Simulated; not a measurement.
# Simulated STM of Zr(0001)-c(4x2)-Ag, fcc site, part 3 of 3

Aim: Tersoff-Hamann images and vacuum spectra of Zr(0001)-c(4x2)-Ag, fcc site.

Plane-wave DFT, LDA, built-in PAW (the session's first sound run).

So far. Step 2 (Relaxation): The work function of the upper face is 4.23 eV. Step 3 (Band densities for the images): Over the biases and setpoints the corrugation runs from 0.58 to 1.2 Å.

## Step 4: The same run with other settings

Level of this step: plane-wave DFT, LDA, built-in PAW; Tersoff-Hamann images.

A run with a changed input: it repeats the earlier run that gave the images with kpoints.mp_grid.grid from [10, 12, 1] to [3, 3, 1]; its output block differs too.

File input.yaml:

```yaml
crystal:
  lattice:
    - [6.46, 0.0, 0.0]
    - [0.0, 5.5945241084, 0.0]
    - [0.0, 0.0, 27.3961377752]
  atoms:
    - { symbol: Zr, position: [0.0, 0.33333333, 0.3102627118] }
    - { symbol: Zr, position: [0.25, 0.83333333, 0.3102627118] }
    - { symbol: Zr, position: [0.5, 0.33333333, 0.3102627118] }
    - { symbol: Zr, position: [0.75, 0.83333333, 0.3102627118] }
    - { symbol: Zr, position: [0.0, 0.0, 0.4041699268] }
    - { symbol: Zr, position: [0.25, 0.5, 0.4041699268] }
    - { symbol: Zr, position: [0.5, 0.0, 0.4041699268] }
    - { symbol: Zr, position: [0.75, 0.5, 0.4041699268] }
    - { symbol: Zr, position: [-0.0057430624, 0.3323110199, 0.4979053034] }
    - { symbol: Zr, position: [0.25, 0.8473209234, 0.4951608379] }
    - { symbol: Zr, position: [0.5057430624, 0.3323110199, 0.4979053034] }
    - { symbol: Zr, position: [0.75, 0.8169571575, 0.4960018247] }
    - { symbol: Zr, position: [-0.004278647, -0.0059044909, 0.5831583617] }
    - { symbol: Zr, position: [0.25, 0.5142428201, 0.5821330955] }
    - { symbol: Zr, position: [0.504278647, -0.0059044909, 0.5831583617] }
    - { symbol: Zr, position: [0.75, 0.4967581525, 0.5873464302] }
    - { symbol: Ag, position: [0.25, 0.1782209537, 0.6569085464] }
kpoints:
  mp_grid: { grid: [3, 3, 1] }
hamiltonian:
  xc: lda
scf:
  occupations: { method: fermi_dirac, width: 0.05 }
  convergence: { dr2_threshold: 1.0e-09 }
  n_extra_bands: 33
efield:
  axis: 3
  dipole_correction: true
  ramp_position: 0.97
  ramp_width: 0.06
output:
  band_densities: [{ e_range: [-0.7, 0] }, { e_range: [0, 0.7] }]
  write_potential: true
  write_density: true
  volumetric_format: npy
```

On the command line:

```sh
$ dft run input.yaml --threads 4 --pin off --max-ram 6144MiB --backend cpu --events-out ev --progress --plain --runs-dir out
```

Numbers of over 12 decimals in the logs are rounded to 6 here.

Output:

```text
[...]
Crystal: 17 atoms, lattice volume = 990.114 Å³
Basis set: ecut = 420 eV, 19389 PW (Γ)
Bands: 139, of which v1, the nominal top of the filled ones, is band 106 counted from 1 (105 counted from 0)
Symmetry: 2 space group operations
[...]
k-points: 4 of 9 (time reversal used)
[...]
SCF iter   1: F=—  HF=-72688.919261 eV  |F-HF|=—  |Δ(HF+E_count)|=         —  Δρ=6.76e-3  dr2=7.34e0  ethr=1.77e-3  p=0.083 e·Å  D=1.52e-2 V/Å  ΔV_dip=-0.42 eV  dr2_dipole=2.52e0  V_vac-E_F(+/−)=4.05/4.47 eV  ⟨swp⟩=10.2  Hψ=2608  notcnv=0
[...]
SCF iter  12: F=-72688.788724 eV  HF=-72688.788724 eV  |F-HF|=2.33e-10  |Δ(HF+E_count)|=  3.06e-10  Δρ=7.99e-8  dr2=2.25e-10  ethr=1.00e-12  p=0.041 e·Å  D=7.52e-3 V/Å  ΔV_dip=-0.21 eV  dr2_dipole=1.53e-11  V_vac-E_F(+/−)=4.22/4.42 eV  ⟨swp⟩=2.0  Hψ=989  notcnv=0
SCF 1 converged in 12 iterations: F = -72688.788724 eV  dr2 = 2.25e-10
[...]
SCF converged after 12 iterations
Free energy (F): -72688.788724 eV
[...]
Internal energy: -72688.538822 eV  (E = F + TS)
E sigma→0 (E₀):  -72688.663773 eV
Entropy (-TS):   -0.249902 eV (-14.700 meV/atom)
Fermi energy:    2.923098 eV
Dipole field:    D = 0.007522 V/Å  (p = 0.041159 e·Å, saw-weighted, corrected)
Work function:   Φ+ = 4.2164 eV   Φ− = 4.4225 eV
[...]
--- Band table (eV) ---
  k-point 0: bands = [... 102 lower, 2.6204, 2.8524, 3.0244, 3.1093, 3.1470, 3.1652, 3.1713, 3.4514, ... 29 higher]
  k-point 1: bands = [... 102 lower, 2.9337, 2.9809, 2.9861, 3.0440, 3.1537, 3.2764, 3.3087, 3.3564, ... 29 higher]
  k-point 2: bands = [... 102 lower, 2.8268, 2.8564, 2.8940, 2.9209, 2.9957, 3.0090, 3.0378, 3.0660, ... 29 higher]
  k-point 3: bands = [... 102 lower, 2.5350, 2.6458, 2.7243, 2.8010, 2.8821, 2.9247, 3.0251, 3.0855, ... 29 higher]
--- Band densities, each state counted as filled ---
  window                                       electrons  max residual (eV)  cut levels
  e_range: [-0.7, 0]                           12.444444             4.1e-6           0
  e_range: [0, 0.7]                            20.000000             2.2e-4           0
```

Run time: 22 s. Hardware: 4 threads of Intel Xeon Platinum 8488C (Sapphire Rapids), shared host; peak memory 2.5 GiB; 74 s of CPU time.

```csv
quantity,this run,earlier run,difference
"work function, upper face (eV)",4.216,4.226,-0.0094
"work function, lower face (eV)",4.422,4.425,-0.0029
dipole along the normal (e·Å),0.04116,0.03986,0.0013
decay constant at -0.7 V (Å⁻¹),1.134,1.127,0.0069
"corrugation at -0.7 V, setpoint from 3.5 Å (Å)",0.6178,0.6117,0.0061
decay constant at +0.7 V (Å⁻¹),1.067,1.058,0.0089
"corrugation at +0.7 V, setpoint from 3.5 Å (Å)",0.8829,0.8197,0.063
```

What moves beyond 0.01 in its unit (for the dipole 0.5 % and 5e-5 e·Å, for corrugations under 0.1 Å a tenth of their size): dipole along the normal (+0.0013 e·Å) and corrugation at +0.7 V, setpoint from 3.5 Å (+0.0632 Å).

The change shows in the results, which are not taken further.

## Step 5: A changed input

Another changed input: it repeats the earlier run that gave the images with total_charge to 1; its output block differs too.

input.yaml: that of step 4 with these lines changed.

```diff
@@ -24,3 +24,3 @@
 kpoints:
-  mp_grid: { grid: [3, 3, 1] }
+  mp_grid: { grid: [10, 12, 1] }
 hamiltonian:
@@ -41 +41,2 @@
   volumetric_format: npy
+total_charge: 1
```

Output:

```text
Error: efield: with total_charge ≠ 0 without external_charges — the saw-weighted dipole of a charged cell depends on the ramp position (the isolated-slab reference a dipole correction restores does not exist for a charged slab), so the field energy is ill-defined under the jellium convention; neutralise the cell or drop the efield: block, which crystal.periodic lets a charged slab do
```

Run time: 0.03 s. Hardware: 4 threads; peak memory 0.039 GiB.

The input was rejected at the start.

The program's message: “Error: efield: with total_charge ≠ 0 without external_charges — the saw-weighted dipole of a charged cell depends on the ramp position (the isolated-slab reference a dipole correction restores does no …”

## Step 6: Outcome

| Quantity | Value |
| --- | --- |
| work function | 4.23 eV |
| filled states, sample bias -0.2 V, setpoint the mean density at 3.5 Å | corrugation 0.58 Å, highest over Ag |
| filled states, sample bias -0.7 V, setpoint the mean density at 3.5 Å | corrugation 0.61 Å, highest over Ag |
| filled states, sample bias -1.5 V, setpoint the mean density at 3.5 Å | corrugation 0.70 Å, highest over Ag |
| empty states, sample bias +0.2 V, setpoint the mean density at 3.5 Å | corrugation 0.61 Å, highest over Ag |
| empty states, sample bias +0.7 V, setpoint the mean density at 3.5 Å | corrugation 0.82 Å, highest over Ag |
| empty states, sample bias +1.5 V, setpoint the mean density at 3.5 Å | corrugation 1.2 Å, highest over Ag |

The bright spots lie over Ag in the filled states and over Ag in the empty states, with corrugations from 0.58 to 1.2 Å. Between 3 and 5 Å the density falls as exp(−2κz) with κ from 1.01 to 1.17 Å⁻¹, so the current drops by a factor of 7.6 to 10 per ångström. The Tersoff-Hamann model takes an s-wave tip and leaves out forces between tip and sample. The in-plane cell was held at the value typed in, not relaxed. Spin-orbit coupling is left out, which matters for the bands of elements this heavy.

[Logs are printed without paths, hosts, clocks, repeated set-up lines and the standing remarks that a program may print on its own settings, such as how far it seeks lower states.]

[Hosts, paths, dates, database ids (printed as entryN), source tags and the programs' standing remarks are cut or masked in the printed files.]
